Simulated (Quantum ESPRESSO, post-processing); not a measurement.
# 1T-HfSSe, 1 layer: a series in biaxial strain, part 2 of 2

What law, if any, do the results for 1T-HfSSe, 1 layer follow against biaxial strain?

Quantum ESPRESSO 7.5; plane-wave DFT, PBE, GBRV ultrasoft pseudopotentials.

So far. Step 8 (Bands along a path, -4 %): Along this path the valence top lies at Γ and the conduction bottom at M. Step 9 (Relaxation with pw.x, -3 %): The relaxation lowers the energy by 10 meV an atom.

## 12. Relaxation with pw.x, 3 %

Level of this step: plane-wave DFT, PBE, GBRV ultrasoft pseudopotentials (Quantum ESPRESSO 7.5).

m7.relax.in reads:

```
&control
  prefix = 'm7.relax'
  outdir = './out'
  pseudo_dir = './pseudo'
  nstep = 40
  forc_conv_thr = 0.0003
  calculation = 'relax'
  tstress = .true.
/
&system
  ibrav = 0
  nat = 3
  ntyp = 3
  ecutwfc = 50
  ecutrho = 250
  occupations = 'smearing'
  smearing = 'fd'
  degauss = 0.002
/
&electrons
  conv_thr = 1e-09
  mixing_beta = 0.4
  electron_maxstep = 120
  mixing_mode = 'plain'
/
&ions
/
ATOMIC_SPECIES
  Se  78.9710  se_pbe_v1.uspp.F.UPF
  Hf  178.4900  hf_pbe_v1.uspp.F.UPF
  S   32.0600  s_pbe_v1.4.uspp.F.UPF
CELL_PARAMETERS angstrom
  3.82503895974000 0.00000000000000 0.00000000000000
  -1.91251947987000 3.31258090910000 0.00000000000000
  0.00000000000000 0.00000000000000 18.36212157500000
ATOMIC_POSITIONS crystal
  Se  0.666666666700 0.333333333300 0.418020281900
  Hf  0.000000000000 0.000000000000 0.506512135400
  S   0.333333333300 0.666666666700 0.582076402300
K_POINTS automatic
  12 12 1 0 0 0
```

Started as:

```sh
$ OMP_NUM_THREADS=1 mpirun -n 4 pw.x -nk 4 -in m7.relax.in > m7.relax.out
```

Elapsed: 4.2 min, on 4 MPI ranks of Arm Neoverse N1, shared host; peak memory 1.1 GiB.

Step by step:

| step | energy less that of the first step (eV) | largest force (eV/Å) |
| --- | --- | --- |
| 1 | 0.0000 | 0.5101 |
| 2 | -0.0091 | 0.4090 |
| 3 | -0.0168 | 0.2980 |
| 4 | -0.0239 | 0.1301 |
| 5 | -0.0256 | 0.0021 |
| 6 | -0.0256 | 0.0006 |

The atoms that moved most (Å):

| atom | dx | dy | dz | length |
| --- | --- | --- | --- | --- |
| S3 | 0.000 | 0.000 | -0.053 | 0.053 |
| Se1 | 0.000 | 0.000 | 0.050 | 0.050 |

The relaxed structure:

```cif
data_structure
_symmetry_space_group_name_H-M 'P 1'
_symmetry_Int_Tables_number 1
_cell_length_a 3.8250
_cell_length_b 3.8250
_cell_length_c 18.3621
_cell_angle_alpha 90.000
_cell_angle_beta 90.000
_cell_angle_gamma 120.000
_cell_volume 232.66
loop_
_atom_site_label
_atom_site_type_symbol
_atom_site_fract_x
_atom_site_fract_y
_atom_site_fract_z
_atom_site_occupancy
Se1 Se 0.66667 0.33333 0.42073 1
Hf2 Hf 0.00000 0.00000 0.50667 1
S3 S 0.33333 0.66667 0.57921 1
```

The relaxation lowers the energy by 9 meV an atom.

Numbers from this step:

```
free energy  : -3088.2895 eV
Fermi energy : -1.316 eV
```

## 13. SCF with pw.x, 3 %

m7.scf.in reads:

```
&control
  prefix = 'm7.scf'
  outdir = './out'
  pseudo_dir = './pseudo'
  calculation = 'scf'
  tprnfor = .true.
  tefield = .true.
  dipfield = .true.
/
&system
  ibrav = 0
  nat = 3
  ntyp = 3
  ecutwfc = 40
  ecutrho = 200
  occupations = 'smearing'
  smearing = 'fd'
  degauss = 0.002
  edir = 3
  emaxpos = 0.97
  eopreg = 0.04
  eamp = 0.0
  nbnd = 16
/
&electrons
  conv_thr = 1e-09
  mixing_beta = 0.4
  electron_maxstep = 120
  mixing_mode = 'plain'
/
ATOMIC_SPECIES
  Se  78.9710  se_pbe_v1.uspp.F.UPF
  Hf  178.4900  hf_pbe_v1.uspp.F.UPF
  S   32.0600  s_pbe_v1.4.uspp.F.UPF
CELL_PARAMETERS angstrom
  3.82503895974000 0.00000000000000 0.00000000000000
  -1.91251947987000 3.31258090910000 0.00000000000000
  0.00000000000000 0.00000000000000 18.36212157500000
ATOMIC_POSITIONS crystal
  Se  0.666666666700 0.333333333300 0.420733739300
  Hf  0.000000000000 0.000000000000 0.506669923100
  S   0.333333333300 0.666666666700 0.579205157100
K_POINTS automatic
  12 12 1 0 0 0
```

Started as:

```sh
$ OMP_NUM_THREADS=1 mpirun -n 4 pw.x -nk 4 -in m7.scf.in > m7.scf.out
```

Elapsed: 1.7 min, on 4 MPI ranks; peak memory 0.9 GiB; 7 min of CPU time.

Read from the output:

```
free energy                          : -3088.2813 eV
Fermi energy                         : -1.326 eV
dipole along the normal              : 0.006079 e·Å
valence top, on the run's zero       : -1.953 eV
conduction bottom, on the run's zero : -0.7338 eV
gap by band count                    : 1.219 eV
```

## 14. Ground state, 3 %

Level of this step: plane-wave DFT, PBE, PseudoDojo fully relativistic norm-conserving pseudopotentials (Quantum ESPRESSO 7.5).

m7.soc.in reads:

```
&control
  prefix = 'm7.soc'
  outdir = './out'
  pseudo_dir = './pseudo'
  calculation = 'scf'
  tprnfor = .true.
/
&system
  ibrav = 0
  nat = 3
  ntyp = 3
  ecutwfc = 78
  ecutrho = 312
  occupations = 'smearing'
  smearing = 'fd'
  degauss = 0.002
  noncolin = .true.
  lspinorb = .true.
  nbnd = 40
/
&electrons
  conv_thr = 1e-07
  mixing_beta = 0.4
  electron_maxstep = 120
  mixing_mode = 'plain'
/
ATOMIC_SPECIES
  Se  78.9710  Se.dojo-fr-pbe-0.4-standard.upf
  Hf  178.4900  Hf.dojo-fr-pbe-0.4-standard.upf
  S   32.0600  S.dojo-fr-pbe-0.4-standard.upf
CELL_PARAMETERS angstrom
  3.82503895974000 0.00000000000000 0.00000000000000
  -1.91251947987000 3.31258090910000 0.00000000000000
  0.00000000000000 0.00000000000000 18.36212157500000
ATOMIC_POSITIONS crystal
  Se  0.666666666700 0.333333333300 0.420733739300
  Hf  0.000000000000 0.000000000000 0.506669923100
  S   0.333333333300 0.666666666700 0.579205157100
K_POINTS automatic
  6 6 1 0 0 0
```

Started as:

```sh
$ OMP_NUM_THREADS=1 mpirun -n 4 pw.x -nk 2 -in m7.soc.in > m7.soc.out
```

It took 2.2 min on 4 MPI ranks; peak memory 1.1 GiB; 8.7 min of CPU time.

This step gave:

| Property | Result |
| --- | --- |
| free energy | -5141.4358 eV |
| Fermi energy | -0.9835 eV |
| valence top, on the run's zero | -1.508 eV |
| conduction bottom, on the run's zero | -0.4337 eV |
| gap by band count | 1.074 eV |

## 15. Relaxing the ions, 4 %

Level of this step: plane-wave DFT, PBE, GBRV ultrasoft pseudopotentials (Quantum ESPRESSO 7.5).

m8.relax.in reads:

```
&control
  prefix = 'm8.relax'
  outdir = './out'
  pseudo_dir = './pseudo'
  nstep = 40
  forc_conv_thr = 0.0003
  calculation = 'relax'
  tstress = .true.
/
&system
  ibrav = 0
  nat = 3
  ntyp = 3
  ecutwfc = 50
  ecutrho = 250
  occupations = 'smearing'
  smearing = 'fd'
  degauss = 0.002
/
&electrons
  conv_thr = 1e-09
  mixing_beta = 0.4
  electron_maxstep = 120
  mixing_mode = 'plain'
/
&ions
/
ATOMIC_SPECIES
  Se  78.9710  se_pbe_v1.uspp.F.UPF
  Hf  178.4900  hf_pbe_v1.uspp.F.UPF
  S   32.0600  s_pbe_v1.4.uspp.F.UPF
CELL_PARAMETERS angstrom
  3.86217526032000 0.00000000000000 0.00000000000000
  -1.93108763016000 3.34474188880000 0.00000000000000
  0.00000000000000 0.00000000000000 18.36212157500000
ATOMIC_POSITIONS crystal
  Se  0.666666666700 0.333333333300 0.418020281900
  Hf  0.000000000000 0.000000000000 0.506512135400
  S   0.333333333300 0.666666666700 0.582076402300
K_POINTS automatic
  12 12 1 0 0 0
```

Started as:

```sh
$ OMP_NUM_THREADS=1 mpirun -n 4 pw.x -nk 4 -in m8.relax.in > m8.relax.out
```

Wall time 4.4 min (4 MPI ranks); peak memory 1.1 GiB.

Step by step:

| step | energy less that of the first step (eV) | largest force (eV/Å) |
| --- | --- | --- |
| 1 | 0.0000 | 0.6571 |
| 2 | -0.0151 | 0.5334 |
| 3 | -0.0282 | 0.3968 |
| 4 | -0.0407 | 0.1898 |
| 5 | -0.0444 | 0.0037 |
| 6 | -0.0444 | 0.0009 |

The atoms that moved most (Å):

| atom | dx | dy | dz | length |
| --- | --- | --- | --- | --- |
| S3 | 0.000 | 0.000 | -0.071 | 0.071 |
| Se1 | 0.000 | 0.000 | 0.067 | 0.067 |

The relaxed structure:

```
Se Hf S
1.0
     3.86218    0.00000    0.00000
    -1.93109    3.34474    0.00000
     0.00000    0.00000   18.36212
Se Hf S
1 1 1
Direct
  0.66667 0.33333 0.42167
  0.00000 0.00000 0.50673
  0.33333 0.66667 0.57821
```

The relaxation lowers the energy by 15 meV an atom.

Numbers from this step:

```
free energy  : -3088.2473 eV
Fermi energy : -1.524 eV
```

## 16. SCF with pw.x, 4 %

m8.scf.in reads:

```
&control
  prefix = 'm8.scf'
  outdir = './out'
  pseudo_dir = './pseudo'
  calculation = 'scf'
  tprnfor = .true.
  tefield = .true.
  dipfield = .true.
/
&system
  ibrav = 0
  nat = 3
  ntyp = 3
  ecutwfc = 40
  ecutrho = 200
  occupations = 'smearing'
  smearing = 'fd'
  degauss = 0.002
  edir = 3
  emaxpos = 0.97
  eopreg = 0.04
  eamp = 0.0
  nbnd = 16
/
&electrons
  conv_thr = 1e-09
  mixing_beta = 0.4
  electron_maxstep = 120
  mixing_mode = 'plain'
/
ATOMIC_SPECIES
  Se  78.9710  se_pbe_v1.uspp.F.UPF
  Hf  178.4900  hf_pbe_v1.uspp.F.UPF
  S   32.0600  s_pbe_v1.4.uspp.F.UPF
CELL_PARAMETERS angstrom
  3.86217526032000 0.00000000000000 0.00000000000000
  -1.93108763016000 3.34474188880000 0.00000000000000
  0.00000000000000 0.00000000000000 18.36212157500000
ATOMIC_POSITIONS crystal
  Se  0.666666666700 0.333333333300 0.421669684700
  Hf  0.000000000000 0.000000000000 0.506728646800
  S   0.333333333300 0.666666666700 0.578210488200
K_POINTS automatic
  12 12 1 0 0 0
```

Started as:

```sh
$ OMP_NUM_THREADS=1 mpirun -n 4 pw.x -nk 4 -in m8.scf.in > m8.scf.out
```

Elapsed: 1.9 min, on 4 MPI ranks; peak memory 0.91 GiB.

Numbers from this step:

```
free energy                          : -3088.2398 eV
Fermi energy                         : -1.424 eV
dipole along the normal              : 0.007662 e·Å
valence top, on the run's zero       : -2.086 eV
conduction bottom, on the run's zero : -0.7674 eV
gap by band count                    : 1.319 eV
```

## 17. SCF with pw.x, 4 %

Level of this step: plane-wave DFT, PBE, PseudoDojo fully relativistic norm-conserving pseudopotentials (Quantum ESPRESSO 7.5).

m8.soc.in reads:

```
&control
  prefix = 'm8.soc'
  outdir = './out'
  pseudo_dir = './pseudo'
  calculation = 'scf'
  tprnfor = .true.
/
&system
  ibrav = 0
  nat = 3
  ntyp = 3
  ecutwfc = 78
  ecutrho = 312
  occupations = 'smearing'
  smearing = 'fd'
  degauss = 0.002
  noncolin = .true.
  lspinorb = .true.
  nbnd = 40
/
&electrons
  conv_thr = 1e-07
  mixing_beta = 0.4
  electron_maxstep = 120
  mixing_mode = 'plain'
/
ATOMIC_SPECIES
  Se  78.9710  Se.dojo-fr-pbe-0.4-standard.upf
  Hf  178.4900  Hf.dojo-fr-pbe-0.4-standard.upf
  S   32.0600  S.dojo-fr-pbe-0.4-standard.upf
CELL_PARAMETERS angstrom
  3.86217526032000 0.00000000000000 0.00000000000000
  -1.93108763016000 3.34474188880000 0.00000000000000
  0.00000000000000 0.00000000000000 18.36212157500000
ATOMIC_POSITIONS crystal
  Se  0.666666666700 0.333333333300 0.421669684700
  Hf  0.000000000000 0.000000000000 0.506728646800
  S   0.333333333300 0.666666666700 0.578210488200
K_POINTS automatic
  6 6 1 0 0 0
```

Started as:

```sh
$ OMP_NUM_THREADS=1 mpirun -n 4 pw.x -nk 2 -in m8.soc.in > m8.soc.out
```

It took 2.2 min on 4 MPI ranks; peak memory 1.1 GiB; 8.8 min of CPU time.

Read from the output:

- free energy: -5141.3951 eV
- Fermi energy: -1.060 eV
- valence top, on the run's zero: -1.647 eV
- conduction bottom, on the run's zero: -0.4728 eV
- gap by band count: 1.174 eV

## 18. The series side by side

The series in one table, energies over the lowest:

| biaxial strain | energy (eV) | gap along the path (eV) | upper vacuum level over the valence top of the mesh (eV) | lower vacuum level over that top (eV) | gap with spin-orbit coupling (eV) |
| --- | --- | --- | --- | --- | --- |
| -4 % | 0.1109 | 0.3058 | 5.445 | 5.395 | 0.1592 |
| -3 % | 0.0601 | 0.4614 | 5.552 | 5.519 | 0.3135 |
| -2 % | 0.0254 | 0.6082 | 5.65 | 5.637 | 0.4613 |
| -1 % | 0.0057 | 0.7461 | 5.741 | 5.747 | 0.5996 |
| 0 % | 0.0000 | 0.8759 | 5.823 | 5.851 | 0.7302 |
| 1 % | 0.0075 | 0.9979 | 5.899 | 5.947 | 0.8527 |
| 2 % | 0.0272 | 1.112 | 5.97 | 6.036 | 0.9677 |
| 3 % | 0.0585 | 1.219 | 6.032 | 6.118 | 1.075 |
| 4 % | 0.1007 | 1.319 | 6.087 | 6.195 | 1.175 |

## 19. A check by hand

A parabola through the energies within ±2 % has E = 65.75 eV × ε² +0.056 eV × ε; for the curvature, over A = 11.943 Å² this is 65.75 × 1/11.943 × 16.02 = 88 N/m.

## 20. Summary of results

| Quantity | Value |
| --- | --- |
| C11 + C12 | 88 N/m |
| gap along the path, at -4 % and at 4 % | 0.31, 1.32 eV |
| upper vacuum level over the valence top of the mesh, at -4 % and at 4 % | 5.45, 6.09 eV |
| lower vacuum level over that top, at -4 % and at 4 % | 5.39, 6.19 eV |
| gap with spin-orbit coupling, at -4 % and at 4 % | 0.16, 1.17 eV |

The series holds 9 members; C11 + C12: 88 N/m (PBE, GBRV ultrasoft). The energy is lowest near zero strain. From -4 % to 4 % the gap along the path rises from 0.31 to 1.32 eV. From -4 % to 4 % the upper vacuum level over the valence top of the mesh rises from 5.45 to 6.09 eV. From -4 % to 4 % the lower vacuum level over that top rises from 5.39 to 6.19 eV. From -4 % to 4 % the gap with spin-orbit coupling rises from 0.16 to 1.17 eV. Semilocal gaps are too small; the 1×1 cell can't ripple over many cells under compression as a free sheet would.

[Logs are printed without paths, hosts, clocks, repeated set-up lines and the standing remarks that a program may print on its own settings, such as how far it seeks lower states.]

[Hosts, paths, dates, database ids (printed as entryN), source tags and the programs' standing remarks are cut or masked in the printed files.]

[Maps of the electrostatic potential energy from the unnamed code leave out the sawtooth potential of an applied field or a dipole correction, so their vacuum need not be flat; planar profiles and work functions include it.]
